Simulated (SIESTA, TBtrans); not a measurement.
# Green-function transport: 9 atomic layers of GaAs(001), As-terminated, between Pd(100) leads (relaxed at zero bias, lead layers held), part 2 of 3

Which level of theory is enough for the transmission of 9 atomic layers of GaAs(001), As-terminated, between Pd(100) leads (relaxed at zero bias, lead layers held)? The current runs along the third cell vector; the first and last atoms are layers of the leads.

SIESTA 5.4.2 and TBtrans 5.4.2; PBE, numerical atomic orbitals (DZP), PseudoDojo norm-conserving files converted to PSML; other levels are named step by step (the session's first sound run).

So far. Step 2 (Relaxation with the leads held): The path lists 4 of the run's 5 geometries; the energy of the last one is missing from the table. From the first geometry to the last the energy changes by -0.469 eV. Step 3 (One principal layer of the lead): SIESTA lists orbital radii in bohr. The longest on the lead's atoms, 7.50 bohr, is 3.97 Å, so two such orbitals overlap up to 7.94 Å; the nearest atoms of layers two apart are 10.05 Å apart.

In doubt: a PseudoDojo file used here is known to give poor structures and forces, which bears on pressures, cells, forces and phonons.

## Step 4: The junction at zero bias, case PBE, DZP, periodic

This step: PBE, numerical atomic orbitals (DZP), PseudoDojo norm-conserving files converted to PSML; periodic run of the junction (SIESTA 5.4.2).

System of this step: 9 atomic layers of GaAs(001), As-terminated, between Pd(100) leads as built, then relaxed. The cell holds 35 atoms: 26 Pd, 5 As and 4 Ga. Its edges and angles: a = 3.940 Å, b = 3.940 Å, c = 39.035 Å, α = 90.0°, β = 90.0°, γ = 90.0°. Regions: left electrode layer, 8 atoms (8 Pd); scattering region, 19 atoms (10 Pd, 5 As and 4 Ga); right electrode layer, 8 atoms (8 Pd). The structure's axis is c.

The junction runs as a periodic cell, and its Hamiltonian is saved for the transmission.

DEV.fdf

```
SystemLabel DEV
NumberOfAtoms 35
NumberOfSpecies 3
%block ChemicalSpeciesLabel
  1 46 Pd
  2 33 As
  3 31 Ga
%endblock ChemicalSpeciesLabel
LatticeConstant 1.0 Ang
%block LatticeVectors
  3.940000 0.000000 0.000000
  0.000000 3.940000 0.000000
  0.000000 0.000000 39.035142
%endblock LatticeVectors
AtomicCoordinatesFormat Ang
%block AtomicCoordinatesAndAtomicSpecies
  0.000000 0.000000 0.985000 1
  1.970000 1.970000 0.985000 1
  1.970000 0.000000 2.955000 1
  0.000000 1.970000 2.955000 1
  0.000000 0.000000 4.925000 1
  1.970000 1.970000 4.925000 1
  1.970000 0.000000 6.895000 1
  0.000000 1.970000 6.895000 1
  0.000000 0.000000 8.893350 1
  1.970000 1.970000 8.851221 1
  1.970000 -0.000000 10.813932 1
  0.000000 1.970000 10.936048 1
  0.000000 0.000000 12.480972 2
  1.970000 0.000000 14.112736 3
  1.970000 1.970000 15.586803 2
  -0.000000 1.970000 17.066388 3
  0.000000 -0.000000 18.532998 2
  1.970000 -0.000000 19.999118 3
  1.970000 1.970000 21.478768 2
  -0.000000 1.970000 22.952731 3
  -0.000000 -0.000000 24.583596 2
  1.970000 0.000000 26.128571 1
  0.000000 1.970000 26.250358 1
  -0.000000 0.000000 28.172286 1
  1.970000 1.970000 28.215028 1
  1.970000 0.000000 30.179064 1
  -0.000000 1.970000 30.166772 1
  0.000000 0.000000 32.140142 1
  1.970000 1.970000 32.140142 1
  1.970000 0.000000 34.110142 1
  0.000000 1.970000 34.110142 1
  0.000000 0.000000 36.080142 1
  1.970000 1.970000 36.080142 1
  1.970000 0.000000 38.050142 1
  0.000000 1.970000 38.050142 1
%endblock AtomicCoordinatesAndAtomicSpecies
XC.Functional GGA
XC.Authors PBE
PAO.BasisSize DZP
PAO.EnergyShift 0.01 Ry
PAO.SplitNorm 0.15
Mesh.Cutoff 300 Ry
ElectronicTemperature 300 K
Spin non-polarized
MaxSCFIterations 200
SCF.MustConverge true
SCF.DM.Tolerance 0.0001
SCF.H.Tolerance 0.001 eV
SCF.Mixer.Method Pulay
SCF.Mixer.Weight 0.05
SCF.Mixer.History 10
WriteMullikenPop 1
%block kgrid.MonkhorstPack
  8 0 0 0.0
  0 8 0 0.0
  0 0 2 0.0
%endblock kgrid.MonkhorstPack
%block TS.Elecs
  Left
  Right
%endblock TS.Elecs
%block TS.Elec.Left
  HS ELEC.TSHS
  DM-init bulk
  chemical-potential Left
  semi-inf-direction -A3
  electrode-position 1
  bulk true
  Eta 0.0001 eV
  Out-of-core false
  tbt.Out-of-core false
%endblock TS.Elec.Left
%block TS.Elec.Right
  HS ELEC.TSHS
  DM-init bulk
  chemical-potential Right
  semi-inf-direction +A3
  electrode-position end -1
  bulk true
  Eta 0.0001 eV
  Out-of-core false
  tbt.Out-of-core false
%endblock TS.Elec.Right
%block TS.ChemPots
  Left
  Right
%endblock TS.ChemPots
%block TS.ChemPot.Left
  mu V/2
  contour.eq
    begin
      C-Left
      T-Left
    end
%endblock TS.ChemPot.Left
%block TS.Contour.C-Left
  part circle
  from -110.0 eV + V/2 to -10 kT + V/2
  points 40
  method g-legendre
%endblock TS.Contour.C-Left
%block TS.Contour.T-Left
  part tail
  from prev to inf
  points 10
  method g-fermi
%endblock TS.Contour.T-Left
%block TS.ChemPot.Right
  mu -V/2
  contour.eq
    begin
      C-Right
      T-Right
    end
%endblock TS.ChemPot.Right
%block TS.Contour.C-Right
  part circle
  from -110.0 eV - V/2 to -10 kT - V/2
  points 40
  method g-legendre
%endblock TS.Contour.C-Right
%block TS.Contour.T-Right
  part tail
  from prev to inf
  points 10
  method g-fermi
%endblock TS.Contour.T-Right
TS.Elecs.Neglect.Principal true
TS.Contours.Eq.Pole 2.5 eV
%block TS.Contours.nEq
  neq
%endblock TS.Contours.nEq
%block TS.Contour.nEq.neq
  part line
  from -|V|/2 - 5 kT to |V|/2 + 5 kT
  delta 0.02 eV
  method mid-rule
%endblock TS.Contour.nEq.neq
Diag.ParallelOverK true
SaveElectrostaticPotential true
DM.UseSaveDM true
SolutionMethod diagon
TS.HS.Save true
```

Launch:

```bash
> OMP_NUM_THREADS=1 mpirun -n 4 siesta DEV.fdf > periodic.scf0.out
```

The log of the run:

```text
[set-up: chosen lines alone; mixer, timer, moment and ruler lines and repeats of a warning are left out throughout]
                           *  WELCOME TO SIESTA  *
reinit: Reading from file DEV.fdf
reinit: System Label: DEV
Semicore shell(s) with  8 electrons included in the valence for Pd
Semicore shell(s) with 10 electrons included in the valence for As
Semicore shell(s) with 10 electrons included in the valence for Ga
# WARNING: This information might be incomplete!
siesta: System type = bulk
initatomlists: Number of atoms, orbitals, and projectors:     35   656   630
redata: Spin configuration                          = none
redata: Mesh Cutoff                                 =   300.0000 Ry
redata: Max. number of SCF Iter                     =      200
Total number of electrons:   595.000000
siesta: k-grid: Number of k-points = 77
Attempting to read DM from file... Failed...
InitMesh: MESH = 48 x 48 x 432 = 995328
InitMesh: Mesh cutoff (required, used) =   300.000   338.499 Ry
[...]
iscf     Eharris(eV)        E_KS(eV)     FreeEng(eV)     dDmax    Ef(eV) dHmax(eV)
   scf:    1  -117843.228689  -118369.050332  -118369.173192  1.022130 -4.762641 94.955395
   scf:    2   -31806.984188   -91091.468448   -91091.552786  2.101080 -2.260894**********
   scf:    3  -113560.171352  -118252.820813  -118252.911144  2.084753 -4.328076122.567983
   scf:    4  -118576.326885  -118564.643024  -118564.765376  0.213883 -4.596067 20.675159
   scf:    5  -118566.249358  -118569.046489  -118569.168667  0.020372 -4.597363 19.325913
   scf:    6  -118570.160148  -118569.906239  -118570.028601  0.009207 -4.599580 19.534910
   scf:    7  -118574.896814  -118572.766580  -118572.891916  0.026610 -4.603053 15.704918
   scf:    8  -118576.059638  -118575.834383  -118575.963544  0.036650 -4.618890  9.683475
   scf:    9  -118578.452690  -118578.082414  -118578.213774  0.029007 -4.636066  5.442434
   scf:   10  -118578.936835  -118579.030227  -118579.164538  0.041766 -4.710809  3.429744
   scf:   11  -118577.799468  -118578.734134  -118578.869164  0.030940 -4.819251  7.417724
   scf:   12  -118579.797774  -118579.483414  -118579.618477  0.013407 -4.846546  2.656476
   scf:   13  -118579.569074  -118579.631242  -118579.765961  0.013162 -4.866458  1.095824
   scf:   14  -118579.648359  -118579.644526  -118579.779521  0.006035 -4.877849  0.569727
   scf:   15  -118579.662214  -118579.655433  -118579.791110  0.007927 -4.878918  0.430361
   scf:   16  -118579.664990  -118579.661967  -118579.798066  0.006533 -4.880948  0.211799
   scf:   17  -118579.667965  -118579.665849  -118579.802418  0.005425 -4.881560  0.201198
   scf:   18  -118579.666942  -118579.666726  -118579.803648  0.004092 -4.881179  0.092098
   scf:   19  -118579.666765  -118579.666830  -118579.803857  0.001015 -4.881184  0.071391
   scf:   20  -118579.666740  -118579.666827  -118579.803896  0.000678 -4.881578  0.055505
   scf:   21  -118579.666816  -118579.666868  -118579.803945  0.000171 -4.881300  0.051895
   scf:   22  -118579.666954  -118579.666926  -118579.804035  0.000652 -4.881427  0.044753
   scf:   23  -118579.666913  -118579.666925  -118579.804057  0.000289 -4.881124  0.042509
   scf:   24  -118579.666948  -118579.666941  -118579.804101  0.000460 -4.880962  0.035437
   scf:   25  -118579.666948  -118579.666952  -118579.804130  0.000277 -4.880697  0.024014
   scf:   26  -118579.666924  -118579.666942  -118579.804146  0.000349 -4.880402  0.019611
   scf:   27  -118579.666938  -118579.666943  -118579.804167  0.000178 -4.880462  0.015016
   scf:   28  -118579.666925  -118579.666935  -118579.804174  0.000103 -4.880571  0.013189
   scf:   29  -118579.666885  -118579.666911  -118579.804179  0.000162 -4.880713  0.009168
   scf:   30  -118579.666894  -118579.666903  -118579.804179  0.000047 -4.880763  0.004419
   scf:   31  -118579.666893  -118579.666898  -118579.804180  0.000054 -4.880745  0.007093
   scf:   32  -118579.666883  -118579.666891  -118579.804181  0.000050 -4.880757  0.004124
   scf:   33  -118579.666854  -118579.666873  -118579.804182  0.000118 -4.880727  0.003339
   scf:   34  -118579.666847  -118579.666860  -118579.804182  0.000120 -4.880680  0.003508
   scf:   35  -118579.666854  -118579.666857  -118579.804182  0.000043 -4.880703  0.001834
   scf:   36  -118579.666854  -118579.666856  -118579.804182  0.000021 -4.880681  0.001320
   scf:   37  -118579.666856  -118579.666856  -118579.804182  0.000010 -4.880688  0.002341
   scf:   38  -118579.666853  -118579.666855  -118579.804182  0.000009 -4.880694  0.000667
SCF Convergence by DM+H criterion
max |DM_out - DM_in|         :     0.0000094611
max |H_out - H_in|      (eV) :     0.0006671455
SCF cycle converged after 38 iterations
[...]
siesta: E_KS(eV) =          -118579.6669
[...]
Max    0.260587    constrained
[...]
siesta: Final energy (eV):
siesta:  Band Struct. =  -18284.281397
siesta:       Kinetic =   49325.135338
siesta:       Hartree =  141301.843587
siesta:         Edftu =       0.000000
siesta:       Eso     =       0.000000
siesta:    Ext. field =       0.000000
siesta:         Exch. =  -19341.448283
siesta:         Corr. =   -1133.207964
siesta:     Bulk bias =       0.000000
siesta:   Exch.-corr. =  -20474.656247
siesta:  Ion-electron = -334187.811203
siesta:       Ion-ion =   45455.821671
siesta:       Ekinion =       0.000000
siesta: D3 dispersion =       0.000000
siesta:         Total = -118579.666855
siesta:         Fermi =      -4.880694
[...]
WARNING: BASIS_ENTHALPY and BASIS_HARRIS_ENTHALPY files are deprecated. They will be removed in future releases.
[...]
Job completed
Job completed
```

Run time: 19 min. Hardware: 4 MPI ranks of Arm Neoverse V1, shared host; peak memory 1.7 GiB.

Numbers from this step:

```
free energy  : -118579.8042 eV
Fermi energy : -4.881 eV
orbitals     : 656
lead step    : 0.01184 eV
```

This run is periodic; the leads' self-energies come in only at the next step. Counted from each run's Fermi level, the end layer's on-site energies lie 0.012 eV from those of the bulk electrode, a small step on average.

## Step 5: Transmission at zero bias, case PBE, DZP, periodic

This step: PBE, numerical atomic orbitals (DZP), PseudoDojo norm-conserving files converted to PSML; Hamiltonian of the periodic cell between leads' self-energies (TBtrans 5.4.2).

With the Hamiltonian fixed, the transmission follows on an energy grid along the real axis; no further self-consistency is needed.

TBT.fdf

```
TS.Voltage 0 eV
TBT.HS DEV.TSHS
%block TBT.k
  14 0 0 0.0
  0 14 0 0.0
  0 0 1 0.0
%endblock TBT.k
%block TBT.Contour.line
  from -1.02 eV to 1.02 eV
  delta 0.04 eV
  method mid-rule
%endblock TBT.Contour.line
TBT.T.Bulk true
TBT.DOS.Gf true
TBT.T.Eig 0
TBT.Elecs.Eta 0.0001 eV
%include DEV.fdf
```

Launch:

```bash
> OMP_NUM_THREADS=1 mpirun -n 4 tbtrans TBT.fdf > periodic.tbt0.out
```

The log of the run:

```text
[set-up: chosen lines alone; mixer, timer, moment and ruler lines and repeats of a warning are left out throughout]
                           *  WELCOME TO TBtrans  *
reinit: Reading from file TBT.fdf
reinit: System Label: DEV
tbt: Number of transport k-points = 100
tbt: Electronic temperature (reference)             =  300.0000 K
tbt: No applied bias
tbt:           >> Electrodes <<
tbt: >> Left
tbt:   Chemical shift                               =    0.000000 eV
tbt:   Electronic temperature                       =  300.000000 K
tbt:   Electrode self-energy imaginary Eta          =  0.1000E-03 eV
tbt: >> Right
tbt:   Chemical shift                               =    0.000000 eV
tbt:   Electronic temperature                       =  300.000000 K
tbt:   Electrode self-energy imaginary Eta          =  0.1000E-03 eV
ts:              >> TBtrans contour <<
 Left principal cell is perfect!
 Right principal cell is perfect!
Region (19): [A]-device
  [ 9 -- 27 ]
  [ 1 -- 8 ]
  [ 9 -- 14 ]
  [ 28 -- 35 ]
  [ 21 -- 27 ]
Region (3): [TRI] device region
tbt: [memory] sum of electrode and sparse: 16.038 MB
tbt: Estimated file size of DEV.TBT.nc: 12.831 MB
[...]
Currents (ensure entire Fermi function window):
Left -> Right, V [V] / I [A]:  0.00000     V /  0.00000     A
Left -> Right, V [V] / P [W]:  0.00000     V /  0.00000     W
```

Elapsed: 8.8 min, on 4 MPI ranks; peak memory 0.25 GiB.

This step gave:

* transmission at the Fermi level: 0.1310
* open channels of the lead: 3.163
* conductance: 0.1323 G₀
* conductance per area: 6.60e13 S/m²

One spin. The transmission by energy, zero at the Fermi level:

```csv
energy (eV),transmission
-1.000,0.153
-0.920,0.126
-0.800,0.0916
-0.720,0.0912
-0.600,0.0974
-0.520,0.101
-0.480,0.119
-0.440,0.105
-0.320,0.141
-0.240,0.130
-0.160,0.131
-0.120,0.145
-0.040,0.136
0.000,0.131
0.040,0.126
0.120,0.147
0.160,0.137
0.240,0.0634
0.320,0.0679
0.440,0.0702
0.520,0.0861
0.600,0.0878
0.720,0.110
0.800,0.130
0.920,0.138
1.000,0.151
```

At the mean Fermi level; k in fractions of b1, b2. Transmission by k, the first 40 of 100 rows:

```csv
k1,k2,weight,t
-0.4286,0,0.0102,0.3112
-0.3571,0,0.0102,0.2994
-0.2857,0,0.0102,0.3182
-0.2143,0,0.0102,0.0932
-0.1429,0,0.0102,0.1466
-0.07143,0,0.0102,0.868
0,0,0.005102,0.8725
0.5,0,0.005102,0.2363
-0.4286,0.07143,0.0102,0.3214
-0.3571,0.07143,0.0102,0.01402
-0.2857,0.07143,0.0102,0.3951
-0.2143,0.07143,0.0102,0.1313
-0.1429,0.07143,0.0102,0.05064
-0.07143,0.07143,0.0102,0.9968
0,0.07143,0.0102,0.8407
0.07143,0.07143,0.0102,0.9968
0.1429,0.07143,0.0102,0.05064
0.2143,0.07143,0.0102,0.1313
0.2857,0.07143,0.0102,0.3951
0.3571,0.07143,0.0102,0.01402
0.4286,0.07143,0.0102,0.3214
0.5,0.07143,0.0102,0.2276
-0.4286,0.1429,0.0102,0.02472
-0.3571,0.1429,0.0102,0.03824
-0.2857,0.1429,0.0102,0.05968
-0.2143,0.1429,0.0102,0.0606
-0.1429,0.1429,0.0102,0.2105
-0.07143,0.1429,0.0102,0.2149
0,0.1429,0.0102,0.1468
0.07143,0.1429,0.0102,0.2149
0.1429,0.1429,0.0102,0.2105
0.2143,0.1429,0.0102,0.0606
0.2857,0.1429,0.0102,0.05968
0.3571,0.1429,0.0102,0.03824
0.4286,0.1429,0.0102,0.02472
0.5,0.1429,0.0102,0.02085
-0.4286,0.2143,0.0102,0.001511
-0.3571,0.2143,0.0102,2.62e-4
-0.2857,0.2143,0.0102,0.006669
-0.2143,0.2143,0.0102,0.01929
```

Mulliken DOS an atom, one spin over height of the atomic layer and energy from the Fermi level.

Values in states/eV, 22 rows by 14 columns, each cell a mean:
```
0.48 0.11 0.16 0.09 0.06 0.05 0.04 0.05 0.06 0.09 0.16 0.14 0.14 0.13
0.50 0.16 0.22 0.12 0.06 0.05 0.04 0.05 0.06 0.12 0.22 0.18 0.15 0.12
0.45 0.12 0.14 0.09 0.05 0.04 0.04 0.04 0.05 0.09 0.14 0.14 0.13 0.10
0.59 0.11 0.12 0.09 0.05 0.04 0.03 0.04 0.05 0.09 0.12 0.14 0.13 0.11
1.01 0.16 0.20 0.11 0.06 0.04 0.04 0.04 0.06 0.11 0.20 0.20 0.15 0.12
0.72 0.19 0.23 0.10 0.06 0.04 0.04 0.04 0.06 0.10 0.24 0.24 0.20 0.18
0.71 0.14 0.13 0.08 0.05 0.03 0.02 0.03 0.05 0.08 0.13 0.17 0.16 0.14
0.39 0.20 0.17 0.08 0.05 0.03 0.03 0.03 0.05 0.09 0.17 0.22 0.18 0.12
0.64 0.22 0.17 0.10 0.05 0.04 0.03 0.04 0.06 0.13 0.20 0.26 0.30 0.30
0.74 0.29 0.20 0.15 0.06 0.05 0.04 0.05 0.06 0.15 0.20 0.31 0.46 0.56
1.38 0.37 0.19 0.13 0.06 0.04 0.04 0.04 0.07 0.14 0.22 0.47 0.82 1.12
2.11 0.47 0.16 0.13 0.07 0.05 0.05 0.05 0.07 0.14 0.21 0.66 1.07 1.59
3.38 0.50 0.15 0.13 0.07 0.04 0.05 0.04 0.07 0.13 0.15 0.63 1.24 1.82
2.81 0.67 0.15 0.14 0.08 0.05 0.05 0.05 0.09 0.15 0.17 0.77 1.29 1.56
2.36 0.70 0.15 0.16 0.09 0.05 0.05 0.05 0.09 0.16 0.16 0.77 1.28 1.33
1.98 0.65 0.14 0.14 0.08 0.04 0.05 0.04 0.08 0.14 0.14 0.68 1.15 1.14
1.65 0.67 0.15 0.14 0.08 0.04 0.05 0.04 0.08 0.14 0.14 0.65 1.09 0.93
1.53 0.61 0.13 0.12 0.07 0.04 0.05 0.04 0.07 0.13 0.14 0.64 1.06 0.85
1.73 0.66 0.14 0.12 0.07 0.04 0.05 0.04 0.07 0.11 0.14 0.66 1.09 0.83
2.25 0.66 0.15 0.12 0.08 0.05 0.06 0.05 0.09 0.12 0.16 0.78 1.15 0.96
2.49 0.60 0.12 0.11 0.10 0.06 0.11 0.06 0.10 0.11 0.13 0.70 1.02 0.81
1.80 0.65 0.12 0.10 0.10 0.07 0.13 0.07 0.10 0.10 0.12 0.72 0.96 0.86
```
Columns: height of the atomic layer (Å) from 8.87 to 30.2 (not evenly spaced); rows upwards: energy from the Fermi level (eV) from -1 to 1.

One spin. The open channels of the lead by energy, zero at the Fermi level:

```csv
energy (eV),open channels of the lead
-1.000,4.45
-0.920,4.53
-0.800,4.30
-0.720,4.36
-0.600,4.65
-0.520,4.45
-0.440,4.55
-0.320,4.73
-0.240,4.61
-0.160,4.95
-0.040,3.65
0.000,3.16
0.040,2.69
0.160,1.98
0.240,1.47
0.320,1.19
0.440,1.31
0.520,1.31
0.600,1.29
0.720,1.33
0.800,1.33
0.920,1.45
1.000,1.45
```

One spin; device region. Table of density of states, device by energy, zero at the Fermi level; read off at these points:

```csv
energy (eV),"density of states, device (states/eV)"
-1.000,10.8
-0.920,11.7
-0.880,11.3
-0.840,13.9
-0.800,13.8
-0.720,10.9
-0.640,10.3
-0.600,10.3
-0.520,10.3
-0.440,12.0
-0.360,12.7
-0.320,13.9
-0.240,14.9
-0.160,16.8
-0.120,15.7
-0.040,10.9
0.000,14.6
0.040,8.55
0.120,5.33
0.160,5.70
0.240,3.40
0.320,3.03
0.360,2.85
0.440,3.59
0.480,4.54
0.520,3.49
0.600,3.10
0.640,5.78
0.720,2.38
0.800,2.46
0.880,3.15
0.920,3.13
1.000,2.77
```

The conductance is 0.132 G0. The layers next to the electrodes carry up to 3.6 times the density of states of their neighbours, as a mean over the energy window, which a clean join to the bulk electrodes would not give, so these densities of states aren't the junction's own. In two junctions of this kind that were run again with their own Hamiltonian in the electrode layers, the excess vanished and the conductance moved by 4 and 5 % (one of them with a smaller broadening too); single k-points can move more. By hand: With G0 = 2e²/h = 77.48 µS, G = 0.132 × 77.48 µS = 10.3 µS, a resistance of 97.5 kΩ a cell. Per area that is a resistance of 0.0151 Ω µm².

## Step 6: The junction at zero bias, case basis SZP

This step: PBE, numerical atomic orbitals (SZP), PseudoDojo norm-conserving files converted to PSML; periodic run of the junction (SIESTA 5.4.2).

Changed here: basis SZP. A smaller basis is cheaper as a rule and a larger one more complete; the conductance shows what that is worth. The electrode was run again at this level first.

Edit DEV.fdf of step 4 so:

```diff
@@ -54,3 +54,3 @@
 XC.Authors PBE
-PAO.BasisSize DZP
+PAO.BasisSize SZP
 PAO.EnergyShift 0.01 Ry
@@ -85,3 +85,3 @@
   Eta 0.0001 eV
-  Out-of-core false
+  Out-of-core true
   tbt.Out-of-core false
@@ -96,3 +96,3 @@
   Eta 0.0001 eV
-  Out-of-core false
+  Out-of-core true
   tbt.Out-of-core false
```

Launch:

```bash
> OMP_NUM_THREADS=1 mpirun -n 4 siesta DEV.fdf > szp.scf0.out
```

The log of the run:

```text
[...]
initatomlists: Number of atoms, orbitals, and projectors:     35   464   630
siesta: k-grid: Number of k-points = 77
Attempting to read DM from file... Failed...
InitMesh: MESH = 48 x 48 x 432 = 995328
[...]
iscf     Eharris(eV)        E_KS(eV)     FreeEng(eV)     dDmax    Ef(eV) dHmax(eV)
[...]
scf:   27  -118569.116710  -118569.116715  -118569.254180  0.000060 -5.165503  0.005473
   scf:   28  -118569.116699  -118569.116707  -118569.254181  0.000043 -5.165415  0.005075
   scf:   29  -118569.116684  -118569.116696  -118569.254183  0.000089 -5.165356  0.002733
   scf:   30  -118569.116676  -118569.116686  -118569.254184  0.000096 -5.165235  0.000976
[...]
SCF Convergence by DM+H criterion
max |DM_out - DM_in|         :     0.0000957164
max |H_out - H_in|      (eV) :     0.0009762838
SCF cycle converged after 30 iterations
siesta:         Total = -118569.116686
siesta:         Fermi =      -5.165235
Job completed
```

It took 5.7 min on 4 MPI ranks; peak memory 1.5 GiB.

This step gave:

```
free energy  : -118569.2542 eV
Fermi energy : -5.165 eV
orbitals     : 464
lead step    : 0.01608 eV
```

Counted from each run's Fermi level, the end layer's on-site energies lie 0.016 eV from those of the bulk electrode, a small step on average. The largest force on an atom between the electrode layers is 0.35 eV/Å.

(Part 2 of 3 ends here.)

[Logs are printed without paths, hosts, clocks, repeated set-up lines and the standing remarks that a program may print on its own settings, such as how far it seeks lower states.]

[Hosts, paths, dates, database ids (printed as entryN), source tags and the programs' standing remarks are cut or masked in the printed files.]

[The hand estimate by Mott's formula is printed only where it lies within 25 % of the full integral.]
